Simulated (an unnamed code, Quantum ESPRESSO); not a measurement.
# Quantum ESPRESSO and the unnamed code on the carriers of TiO2 (invented, CdI2 type), part 2 of 4

Aim: do two plane-wave programs agree on the gap, masses and deformation potentials of TiO2 (invented, CdI2 type)?

Quantum ESPRESSO 7.5 and the unnamed code; DFT PBE, scalar-relativistic, plane waves, GBRV ultrasoft pseudopotentials (the session's first sound run).

So far. Step 2 (Ground state, Quantum ESPRESSO): At this level the gap is 2.68 eV on the k-mesh of the self-consistent run, which can miss the band edges.

**3. Bands over the whole zone, Quantum ESPRESSO**

Transport needs the bands over the whole zone. They are solved at fixed density on 18×18×8 points, with empty bands.

nscf.in

```
&CONTROL
  verbosity = 'high'
  calculation = 'nscf'
  prefix      = 'x'
  outdir      = './tmp'
  pseudo_dir  = './pseudo'
/
&SYSTEM
  nbnd = 21
  ibrav       = 0
  nat         = 3
  ntyp        = 2
  ecutwfc     = 45.0
  ecutrho     = 270.0
  occupations = 'fixed'
/
&ELECTRONS
  diago_full_acc = .true.
  diago_thr_init = 1.0d-9
  conv_thr         = 1.0d-12
  mixing_beta      = 0.7
  electron_maxstep = 100
/
ATOMIC_SPECIES
 Ti     47.8670  Ti.upf
 O      15.9990  O.upf
CELL_PARAMETERS angstrom
     2.990746826    0.000000000    0.000000000
    -1.495373413    2.590062728    0.000000000
     0.000000000    0.000000000    5.496740465
ATOMIC_POSITIONS crystal
 Ti     0.000000000   0.000000000   0.000000000
 O      0.333333333   0.666666667   0.175730011
 O      0.666666667   0.333333333   0.824269989
K_POINTS automatic
 18 18 8 0 0 0
```

The run is started by

```bash
$ OMP_NUM_THREADS=1 mpirun -n 4 pw.x -nk 4 -in nscf.in > nscf.out
```

The program printed:

```text
[banner, memory and clock lines left out]
Program PWSCF v.7.5

     Atomic positions and unit cell read from directory:
     ./tmp/x.save/

     Message from routine setup:
     using ibrav=0 with symmetry is DISCOURAGED, use correct ibrav instead

     G-vector sticks info

     bravais-lattice index     =            0
     lattice parameter (alat)  =       5.6517  a.u.
     unit-cell volume          =     287.3371 (a.u.)^3
     number of atoms/cell      =            3
     number of atomic types    =            2
     number of electrons       =        24.00
     number of Kohn-Sham states=           21
     kinetic-energy cutoff     =      45.0000  Ry
     charge density cutoff     =     270.0000  Ry
     Exchange-correlation= SLA  PW   PBE  PBE
                           (   1   4   3   4   0   0   0)

     celldm(1)=   5.651692  celldm(2)=   0.000000  celldm(3)=   0.000000
     celldm(4)=   0.000000  celldm(5)=   0.000000  celldm(6)=   0.000000

     crystal axes: (cart. coord. in units of alat)
               a(1) = (   1.000000   0.000000   0.000000 )
               a(2) = (  -0.500000   0.866025   0.000000 )
               a(3) = (   0.000000   0.000000   1.837916 )

     reciprocal axes: (cart. coord. in units 2 pi/alat)
               b(1) = (  1.000000  0.577350 -0.000000 )
               b(2) = (  0.000000  1.154701  0.000000 )
               b(3) = (  0.000000 -0.000000  0.544095 )

     PseudoPot. # 1 for Ti read from file:
     ./pseudo/Ti.upf
     Pseudo is Ultrasoft + core correction, Zval = 12.0
     Using radial grid of  851 points,  6 beta functions with:
                l(1) =   0
                l(2) =   0
                l(3) =   1
                l(4) =   1
                l(5) =   2
                l(6) =   2
     Q(r) pseudized with  6 coefficients,  rinner =    1.000   1.000   1.000
                                                       1.000   1.000

     PseudoPot. # 2 for O  read from file:
     ./pseudo/O.upf
     Pseudo is Ultrasoft + core correction, Zval =  6.0
     Using radial grid of  737 points,  5 beta functions with:
                l(1) =   0
                l(2) =   0
                l(3) =   1
                l(4) =   1
                l(5) =   2
     Q(r) pseudized with  8 coefficients,  rinner =    0.900   0.900   0.900
                                                       0.900   0.900

     atomic species   valence    mass     pseudopotential
     Ti               12.00    47.86700     Ti( 1.00)
     O                 6.00    15.99900     O ( 1.00)

     12 Sym. Ops., with inversion, found

   Cartesian axes

     site n.     atom                  positions (alat units)
         1        Ti     tau(   1) = (   0.0000000   0.0000000   0.0000000  )
         2        O      tau(   2) = (  -0.0000000   0.5773503   0.3229769  )
         3        O      tau(   3) = (   0.5000000   0.2886751   1.5149387  )

   Crystallographic axes

     site n.     atom                  positions (cryst. coord.)
         1        Ti     tau(   1) = (  0.0000000  0.0000000  0.0000000  )
         2        O      tau(   2) = (  0.3333333  0.6666667  0.1757300  )
         3        O      tau(   3) = (  0.6666667  0.3333333  0.8242700  )

     number of k points=   266
                       cart. coord. in units 2pi/alat
        k(    1) = (   0.0000000   0.0000000   0.0000000), wk =   0.0007716
        k(    2) = (   0.0000000   0.0000000   0.0680118), wk =   0.0015432
        k(    3) = (   0.0000000   0.0000000   0.1360237), wk =   0.0015432
        k(    4) = (   0.0000000   0.0000000   0.2040355), wk =   0.0015432
        k(    5) = (   0.0000000   0.0000000  -0.2720473), wk =   0.0007716
        k(    6) = (   0.0000000   0.0641500   0.0000000), wk =   0.0046296
        [...]

                       cryst. coord.
        k(    1) = (   0.0000000   0.0000000   0.0000000), wk =   0.0007716
        k(    2) = (   0.0000000   0.0000000   0.1250000), wk =   0.0015432
        k(    3) = (   0.0000000   0.0000000   0.2500000), wk =   0.0015432
        k(    4) = (   0.0000000   0.0000000   0.3750000), wk =   0.0015432
        k(    5) = (   0.0000000   0.0000000  -0.5000000), wk =   0.0007716
        k(    6) = (   0.0000000   0.0555556   0.0000000), wk =   0.0046296
        [...]

     Dense  grid:    21445 G-vectors     FFT dimensions: (  30,  30,  60)

     Smooth grid:    11721 G-vectors     FFT dimensions: (  25,  25,  45)

     Check: negative core charge=   -0.000005

     The potential is recalculated from file :
     ./tmp/x.save/charge-density

     negative rho (up, down):  1.184E-03 0.000E+00
     Starting wfcs are   18 randomized atomic wfcs +    3 random wfcs

     Band Structure Calculation
     Davidson diagonalization with overlap

     Computing kpt #:     1  of    67 on this pool

     Computing kpt #:     2  of    67 on this pool

     Computing kpt #:     3  of    67 on this pool

     Computing kpt #:     4  of    67 on this pool

     Computing kpt #:     5  of    67 on this pool

     Computing kpt #:     6  of    67 on this pool

     Computing kpt #:     7  of    67 on this pool

     Computing kpt #:     8  of    67 on this pool

     Computing kpt #:     9  of    67 on this pool

     Computing kpt #:    10  of    67 on this pool

     Computing kpt #:    11  of    67 on this pool

     Computing kpt #:    12  of    67 on this pool

     Computing kpt #:    13  of    67 on this pool

     Computing kpt #:    14  of    67 on this pool

     Computing kpt #:    15  of    67 on this pool

     Computing kpt #:    16  of    67 on this pool

[...]
Computing kpt #:    60  of    67 on this pool

     Computing kpt #:    61  of    67 on this pool

     Computing kpt #:    62  of    67 on this pool

     Computing kpt #:    63  of    67 on this pool

     Computing kpt #:    64  of    67 on this pool

     Computing kpt #:    65  of    67 on this pool

     Computing kpt #:    66  of    67 on this pool

     Computing kpt #:    67  of    67 on this pool

     ethr =  1.00E-09,  avg # of iterations = 23.5

     End of band structure calculation

          k = 0.0000 0.0000 0.0000 (  1487 PWs)   bands (ev):

   -52.3323 -28.6050 -28.3245 -28.3245 -13.3860 -11.5936   0.2421   0.3852
     0.3852   3.5805   3.8129   3.8129   6.7013   6.7013   8.3785  10.8734
    10.8734  11.3868  15.1965  17.4073  22.3321

          k = 0.0000 0.0000 0.0680 (  1462 PWs)   bands (ev):

   -52.3323 -28.6051 -28.3245 -28.3245 -13.3835 -11.5975   0.2747   0.3856
     0.3856   3.5156   3.8121   3.8121   6.7011   6.7011   8.3853  10.8748
    10.8748  11.5211  15.0828  17.2820  22.5712

          k = 0.0000 0.0000 0.1360 (  1438 PWs)   bands (ev):

   -52.3322 -28.6051 -28.3245 -28.3245 -13.3774 -11.6070   0.3579   0.3863
     0.3863   3.3571   3.8102   3.8102   6.7004   6.7004   8.3999  10.8782
    10.8782  11.8949  14.7297  17.0499  23.1183

          k = 0.0000 0.0000 0.2040 (  1420 PWs)   bands (ev):

   -52.3322 -28.6052 -28.3245 -28.3245 -13.3713 -11.6166   0.3870   0.3870
     0.4484   3.1947   3.8083   3.8083   6.6998   6.6998   8.4125  10.8817
    10.8817  12.4139  14.1969  16.8942  23.6421

     [... levels at further points cut ...]
          k =-0.2778 0.5453-0.2040 (  1487 PWs)   bands (ev):

   -52.2532 -28.7682 -28.6500 -28.4627 -12.1379 -11.9979   0.3907   0.5388
     1.3791   2.4373   2.5657   3.0407   6.9526   7.9155   7.9723  10.2951
    10.3130  16.7447  18.0866  18.7419  19.8776

     highest occupied, lowest unoccupied level (ev):     4.0558    6.6995

     XML data file, pseudopotentials, collected wavefunctions
```

This step gave:

```
gap on the band mesh : 2.644 eV
```

**4. Effective masses, Quantum ESPRESSO**

Central differences along 13 directions give the curvature at each extremum. Two step lengths are used, which the caption names.

bands.in, as its differences from nscf.in of step 3:

```diff
@@ -2,3 +2,3 @@
   verbosity = 'high'
-  calculation = 'nscf'
+  calculation = 'bands'
   prefix      = 'x'
@@ -34,3 +34,12 @@
  O      0.666666667   0.333333333   0.824269989
-K_POINTS automatic
- 18 18 8 0 0 0
+K_POINTS crystal
+ 265
+   0.000000000  0.000000000 -0.500000000 1
+   0.019039686 -0.009519843 -0.500000000 1
+   0.000000000  0.016488851 -0.500000000 1
+   0.000000000  0.000000000 -0.465006663 1
+   0.013463091  0.004927833 -0.500000000 1
+   0.013463091 -0.018390924 -0.500000000 1
+   0.013463091 -0.006731545 -0.475255974 1
+   0.013463091 -0.006731545 -0.524744026 1
+      [... 257 more points cut here ...]
```

The run is started by

```bash
$ OMP_NUM_THREADS=1 mpirun -n 4 pw.x -nk 4 -in bands.in > bands.out
```

The program printed:

```text
[banner, memory and clock lines left out]
Program PWSCF v.7.5

     Atomic positions and unit cell read from directory:
     ./tmp/x.save/

     Message from routine setup:
     using ibrav=0 with symmetry is DISCOURAGED, use correct ibrav instead

     G-vector sticks info

     bravais-lattice index     =            0
     lattice parameter (alat)  =       5.6517  a.u.
     unit-cell volume          =     287.3371 (a.u.)^3
     number of atoms/cell      =            3
     number of atomic types    =            2
     number of electrons       =        24.00
     number of Kohn-Sham states=           21
     kinetic-energy cutoff     =      45.0000  Ry
     charge density cutoff     =     270.0000  Ry
     Exchange-correlation= SLA  PW   PBE  PBE
                           (   1   4   3   4   0   0   0)

     celldm(1)=   5.651692  celldm(2)=   0.000000  celldm(3)=   0.000000
     celldm(4)=   0.000000  celldm(5)=   0.000000  celldm(6)=   0.000000

     crystal axes: (cart. coord. in units of alat)
               a(1) = (   1.000000   0.000000   0.000000 )
               a(2) = (  -0.500000   0.866025   0.000000 )
               a(3) = (   0.000000   0.000000   1.837916 )

     reciprocal axes: (cart. coord. in units 2 pi/alat)
               b(1) = (  1.000000  0.577350 -0.000000 )
               b(2) = (  0.000000  1.154701  0.000000 )
               b(3) = (  0.000000 -0.000000  0.544095 )

     PseudoPot. # 1 for Ti read from file:
     ./pseudo/Ti.upf
     Pseudo is Ultrasoft + core correction, Zval = 12.0
     Using radial grid of  851 points,  6 beta functions with:
                l(1) =   0
                l(2) =   0
                l(3) =   1
                l(4) =   1
                l(5) =   2
                l(6) =   2
     Q(r) pseudized with  6 coefficients,  rinner =    1.000   1.000   1.000
                                                       1.000   1.000

     PseudoPot. # 2 for O  read from file:
     ./pseudo/O.upf
     Pseudo is Ultrasoft + core correction, Zval =  6.0
     Using radial grid of  737 points,  5 beta functions with:
                l(1) =   0
                l(2) =   0
                l(3) =   1
                l(4) =   1
                l(5) =   2
     Q(r) pseudized with  8 coefficients,  rinner =    0.900   0.900   0.900
                                                       0.900   0.900

     atomic species   valence    mass     pseudopotential
     Ti               12.00    47.86700     Ti( 1.00)
     O                 6.00    15.99900     O ( 1.00)

     12 Sym. Ops., with inversion, found

   Cartesian axes

     site n.     atom                  positions (alat units)
         1        Ti     tau(   1) = (   0.0000000   0.0000000   0.0000000  )
         2        O      tau(   2) = (  -0.0000000   0.5773503   0.3229769  )
         3        O      tau(   3) = (   0.5000000   0.2886751   1.5149387  )

   Crystallographic axes

     site n.     atom                  positions (cryst. coord.)
         1        Ti     tau(   1) = (  0.0000000  0.0000000  0.0000000  )
         2        O      tau(   2) = (  0.3333333  0.6666667  0.1757300  )
         3        O      tau(   3) = (  0.6666667  0.3333333  0.8242700  )

     number of k points=   265
                       cart. coord. in units 2pi/alat
        k(    1) = (   0.0000000   0.0000000  -0.2720473), wk =   0.0075472
        k(    2) = (   0.0190397   0.0000000  -0.2720473), wk =   0.0075472
        k(    3) = (   0.0000000   0.0190397  -0.2720473), wk =   0.0075472
        k(    4) = (   0.0000000   0.0000000  -0.2530076), wk =   0.0075472
        k(    5) = (   0.0134631   0.0134631  -0.2720473), wk =   0.0075472
        k(    6) = (   0.0134631  -0.0134631  -0.2720473), wk =   0.0075472
        [...]

                       cryst. coord.
        k(    1) = (   0.0000000   0.0000000  -0.5000000), wk =   0.0075472
        k(    2) = (   0.0190397  -0.0095198  -0.5000000), wk =   0.0075472
        k(    3) = (   0.0000000   0.0164889  -0.5000000), wk =   0.0075472
        k(    4) = (   0.0000000   0.0000000  -0.4650067), wk =   0.0075472
        k(    5) = (   0.0134631   0.0049278  -0.5000000), wk =   0.0075472
        k(    6) = (   0.0134631  -0.0183909  -0.5000000), wk =   0.0075472
        [...]

     Dense  grid:    21445 G-vectors     FFT dimensions: (  30,  30,  60)

     Smooth grid:    11721 G-vectors     FFT dimensions: (  25,  25,  45)

     Check: negative core charge=   -0.000005

     The potential is recalculated from file :
     ./tmp/x.save/charge-density

     negative rho (up, down):  1.184E-03 0.000E+00
     Starting wfcs are   18 randomized atomic wfcs +    3 random wfcs

     Band Structure Calculation
     Davidson diagonalization with overlap

     Computing kpt #:     1  of    67 on this pool

     Computing kpt #:     2  of    67 on this pool

     Computing kpt #:     3  of    67 on this pool

     Computing kpt #:     4  of    67 on this pool

     Computing kpt #:     5  of    67 on this pool

     Computing kpt #:     6  of    67 on this pool

     Computing kpt #:     7  of    67 on this pool

     Computing kpt #:     8  of    67 on this pool

     Computing kpt #:     9  of    67 on this pool

     Computing kpt #:    10  of    67 on this pool

     Computing kpt #:    11  of    67 on this pool

     Computing kpt #:    12  of    67 on this pool

     Computing kpt #:    13  of    67 on this pool

     Computing kpt #:    14  of    67 on this pool

     Computing kpt #:    15  of    67 on this pool

     Computing kpt #:    16  of    67 on this pool

[...]
Computing kpt #:    60  of    67 on this pool

     Computing kpt #:    61  of    67 on this pool

     Computing kpt #:    62  of    67 on this pool

     Computing kpt #:    63  of    67 on this pool

     Computing kpt #:    64  of    67 on this pool

     Computing kpt #:    65  of    67 on this pool

     Computing kpt #:    66  of    67 on this pool

     Computing kpt #:    67  of    67 on this pool

     ethr =  1.00E-09,  avg # of iterations = 21.8

     End of band structure calculation

          k = 0.0000 0.0000-0.2720 (  1426 PWs)   bands (ev):

   -52.3322 -28.6052 -28.3245 -28.3245 -13.3688 -11.6206   0.3873   0.3873
     0.4885   3.1257   3.8074   3.8074   6.6995   6.6995   8.4172  10.8831
    10.8831  12.7637  13.8337  16.8463  23.8562

          k = 0.0190 0.0000-0.2720 (  1426 PWs)   bands (ev):

   -52.3321 -28.6048 -28.3261 -28.3248 -13.3651 -11.6224   0.3845   0.3901
     0.4922   3.1328   3.7931   3.8009   6.7040   6.7066   8.4163  10.8705
    10.8812  12.7748  13.8443  16.8597  23.8526

          k = 0.0000 0.0190-0.2720 (  1426 PWs)   bands (ev):

   -52.3321 -28.6048 -28.3261 -28.3248 -13.3651 -11.6224   0.3845   0.3901
     0.4922   3.1328   3.7931   3.8009   6.7040   6.7066   8.4163  10.8705
    10.8812  12.7748  13.8443  16.8597  23.8526

          k = 0.0000 0.0000-0.2530 (  1426 PWs)   bands (ev):

   -52.3322 -28.6052 -28.3245 -28.3245 -13.3690 -11.6202   0.3872   0.3872
     0.4852   3.1314   3.8075   3.8075   6.6995   6.6995   8.4169  10.8829
    10.8829  12.7265  13.8721  16.8500  23.8386

     [... levels at further points cut ...]
          k = 0.0082-0.0082-0.0082 (  1482 PWs)   bands (ev):

   -52.3322 -28.6049 -28.3251 -28.3246 -13.3846 -11.5944   0.2441   0.3846
     0.3863   3.5813   3.8073   3.8104   6.7032   6.7040   8.3782  10.8702
    10.8727  11.3925  15.2000  17.4072  22.3367

     XML data file, pseudopotentials, collected wavefunctions
```

This step gave:

| Property | Result |
| --- | --- |
| gap | 2.639 eV |
| least direct gap at the extrema | 2.888 eV |

Principal masses from central differences at 0.008 and 0.03 1/Å; none where several bands meet, where no mass tensor could be fitted or where the gap at the point is too small for a parabola; 0.04 and 0.08 1/Å away from Γ, extrapolated to zero step, since the plane-wave count jumps with k. Band extrema:

| band | point | k1 | k2 | k3 | valleys in the zone | degeneracy | E - E_VBM (eV) | direct gap there (eV) | m1 (m_e) | m2 (m_e) | m3 (m_e) | DOS mass of one valley (m_e) | conductivity mass (m_e) | non-parabolicity (1/eV) |
| --- | --- | --- | --- | --- | --- | --- | --- | --- | --- | --- | --- | --- | --- | --- |
| conduction | A | 0 | 0 | 0.5 | 1 | 2 | 2.639 | 2.892 | - | - | - | - | - | - |
| conduction | K | 0.3333 | 0.3333 | 0 | 2 | 1 | 2.828 | 3.937 | 1.78 | 1.79 | 13.9 | 3.54 | 2.52 | - |
| conduction | L | 0 | -0.5 | 0.5 | 3 | 1 | 2.876 | 3.509 | 1.79 | 2.17 | 28.4 | 4.8 | 2.84 | - |
| valence | Γ-K 0.41 | 0.1379 | 0.1379 | 0 | 6 | 1 | 0 | 3.259 | 1.1 | 3.22 | 4.79 | 2.57 | 2.1 | - |
| valence | Γ | 0 | 0 | 0 | 1 | 2 | -0.2476 | 2.888 | - | - | - | - | - | - |

Cartesian directions of the cell. Directional masses, by row:

| band | point | branch from the edge | offset from the edge (eV) | m along 100 (m_e) | m along 010 (m_e) | m along 001 (m_e) | m along 110 (m_e) | m along 101 (m_e) | m along 011 (m_e) | m along 111 (m_e) |
| --- | --- | --- | --- | --- | --- | --- | --- | --- | --- | --- |
| conduction | A | 1 | 0 | 1.36 | 1.36 | - | 1.36 | 2.72 | 2.74 | 2.03 |
| conduction | A | 2 | 0 | 0.854 | 0.854 | - | 0.854 | 1.7 | 1.69 | 1.28 |
| conduction | K | 1 | 0 | 1.78 | 1.79 | 14 | 1.78 | 3.16 | 3.16 | 2.52 |
| conduction | L | 1 | 0 | 2.17 | 1.79 | 27.8 | 1.96 | 4.03 | 3.53 | 2.92 |
| valence | Γ-K 0.41 | 1 | 0 | 2.35 | 1.34 | 3.93 | 1.16 | 2.61 | 2.1 | 1.49 |
| valence | Γ | 1 | 0 | 0.926 | 0.924 | - | 0.926 | 1.83 | 1.87 | 1.37 |
| valence | Γ | 2 | 0 | 0.408 | 0.408 | - | 0.408 | 0.817 | 0.81 | 0.617 |

The refined gap is 2.639 eV, 42 meV under the value on the ground-state mesh, which misses an extremum.

(Continued in part 3 of 4.)

[Launcher and loader lines and one remark on files are left out of these logs.]

[Logs are printed without paths, hosts, clocks, repeated set-up lines and the standing remarks that a program may print on its own settings, such as how far it seeks lower states.]

[Hosts, paths, dates, database ids (printed as entryN), source tags and the programs' standing remarks are cut or masked in the printed files.]
